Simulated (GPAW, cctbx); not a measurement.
# CdO under hydrostatic strain (PBE): the mean inner potential

Strain changes the phase that electron holography measures. Question: does V₀ of CdO scale with the atom density n, as it must for free atoms?

CdO (Fm-3m, 8 atoms in the cube) is run at 7 fixed lattice constants; settings at the smallest: PBE, 600 eV, 9×9×9 k-points, Fermi–Dirac width 0.02 eV. All densities: GPAW, PBE, all-electron density rebuilt from PAW, static atoms, no spin–orbit coupling; “free” means superposed spherical PBE atoms. V₀ of the crystal comes from an unrelaxed slab of 16 atoms, normal [001] (PBE, 500 eV, 4×4×1 k-points, Fermi–Dirac width 0.02 eV).

| a (Å) | n (atoms per 100 Å³) | V₀ free (V) | V₀ crystal (V) |
| --- | --- | --- | --- |
| 4.5888 | 8.279 | 21.82 | 19.89 |
| 4.6605 | 7.903 | 20.83 | 18.96 |
| 4.7226 | 7.595 | 20.02 | 18.22 |
| 4.8421 | 7.047 | 18.58 | 16.91 |
| 4.9043 | 6.782 | 17.88 | 16.27 |
| 4.9712 | 6.512 | 17.17 | 15.63 |

**Problem.** Fit V₀ of the crystal against n and predict it at a = 4.7800 Å.

Take x = n − 7.3. Least squares by hand for V₀ = A + B·x, n = 6: Σx = 0.3180, Σy = 105.880, Σx² = 2.36235, Σxy = 11.258. B = (nΣxy − ΣxΣy)/(nΣx² − (Σx)²) = 2.407, A = (Σy − BΣx)/n = 17.519. Residuals: +0.01, -0.01, -0.01, 0.00, 0.00, +0.01 V.

At x = 0.025 the line gives 17.58 V.

The withheld run gives 17.58 V: the line misses by 0.00 V, on a range of 4.26 V across the series. Its full row: a (Å) 4.7800, n (atoms per 100 Å³) 7.325, V₀ free (V) 19.31, V₀ crystal (V) 17.58.

Free atoms give V₀ ∝ n exactly (2.636 V per unit of n). The crystal follows n^1.00, close to proportion. Bonding and surfaces lower V₀ by 9 % at the largest cell and 9 % at the smallest. The slab's surface dipoles are part of these values.

Measured cost of this study's runs, whether or not they are used above (CdO), on shared hosts:

| program | run | level | atoms | k-mesh | cutoff | hardware | runs | wall time |
| --- | --- | --- | --- | --- | --- | --- | --- | --- |
| GPAW | SCF and density | PBE | 2 | 9×9×9 | 600 eV | 4 MPI ranks of Arm Neoverse N1 | 1 | 9.4 s |
| cctbx | structure factors | – | – | – | – | 1 thread of Arm Neoverse N1 | 7 | 0.36 to 0.62 s each |
| GPAW | slab of the crystal | PBE | – | 4×4×1 | 500 eV | 4 MPI ranks of Arm Neoverse N1 | 7 | 1.8 to 3.4 min each |
| GPAW | SCF and density | PBE | 2 | 8×8×8 | 600 eV | 4 MPI ranks of Arm Neoverse N1 | 6 | 8.1 to 10 s each |

Each time is that of one step. Some steps read the files of earlier runs, which need not all be listed here.
